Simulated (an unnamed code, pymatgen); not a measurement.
## From a powder pattern to the unit cell

A single-phase powder gives the lines below with X-rays of λ = 0.2066 Å. It contains Pb, Br, Cu and S.

Simulated with pymatgen: kinematic powder X-ray diffraction, neutral independent atoms without anomalous dispersion, Lorentz-polarisation factor of an unpolarised beam without monochromator; isotropic B of 0.64 Å² (Pb), 0.65 Å² (Br), 0.88 Å² (Cu) and 0.77 Å² (S). Listed are lines of intensity 0.5 or more between 2° and 7°.

```csv
2θ (°),d (Å),I
2.605,4.5437,62.8
3.097,3.8221,2.0
3.404,3.4781,81.1
3.518,3.3649,18.5
3.844,3.0797,16.6
4.603,2.5724,47.1
4.688,2.5256,100.0
4.977,2.3794,65.8
5.618,2.1078,19.8
5.830,2.0314,2.7
5.863,2.0199,2.4
5.966,1.9850,5.7
6.031,1.9638,36.8
6.197,1.9111,17.5
6.781,1.7467,32.1
6.811,1.7390,0.6
```

Q: What are the crystal system, the lattice parameters and the possible space groups?

A cell with tetragonal axes accounts for every line: 1/d² = (h² + k²)/a² + l²/c². Least squares over the listed lines gives 1/a² = 0.044161 and 1/c² = 0.004278 Å⁻².

```
2θ (°)  1/d² obs  hkl  1/d² calc
 2.605   0.04842  101    0.04844
 3.097   0.06843  004    0.06845
 3.404   0.08267  103    0.08267
 3.518   0.08830  110    0.08832
 3.844   0.10541  112    0.10544
 4.603   0.15113  105    0.15112
 4.688   0.15676  114    0.15677
 4.977   0.17667  200    0.17664
 5.618   0.22507  211    0.22508
 5.830   0.24236  116    0.24234
 5.863   0.24511  204    0.24510
 5.966   0.25379  107    0.25379
 6.031   0.25934  213    0.25931
 6.197   0.27380  008    0.27381
 6.781   0.32777  215    0.32776
 6.811   0.33068  206    0.33066
```

Cell: a = 4.759 Å, c = 15.289 Å; volume 346.2 Å³.

All indices obey h+k+l=2n, so the lattice is body-centred (I). The space group sets no further condition on zones or rows. Absences alone leave I4, I-4, I4/m, I422, I4mm, I-4m2, I-42m and I4/mmm; intensities must choose among them. The listed lines don't settle it: they also obey conditions that the true group lacks (for one, 00l: l=4n), since the lines that break them are weak, overlapped or out of range. Groups such as I4_1 and I4_122, each with conditions of its own, can't be excluded from this list.

The lines alone don't give the cell's content. In the model, 2 formula units of CuPb2S2Br2 fill the cell, 24.7 Å³ a site, density 6.73 g/cm³.

The structure behind the pattern is CuPb₂S₂Br₂ in I4/mmm (no. 139):

```
site  atom    x    y       z
  4e    Pb  1/2  1/2  0.1224
  4d    Br  1/2    0     1/4
  2a    Cu    0    0       0
  4c     S  1/2    0       0
```

The structure is made up (other elements in a known structure type) and was relaxed with DFT (PBEsol) in that symmetry; it need not be stable. For this simulation it was changed by hand, without relaxation: the cell is strained.

Measured cost of the runs behind these results (CuPb2S2Br2), all on 4 threads of Arm Neoverse V1, shared host:

| program | run | level | atoms | k-mesh | cutoff | wall time |
| --- | --- | --- | --- | --- | --- | --- |
| pymatgen | X-ray powder pattern | – | – | – | – | 1.5 s |
| unnamed code | cell relaxation | PBEsol, spin-polarised | 7 | 8×8×8 | 420 eV | 84 s |

[Logs are printed without paths, hosts, clocks, repeated set-up lines and the standing remarks that a program may print on its own settings, such as how far it seeks lower states.]

[A formula made up here can match a known compound.]
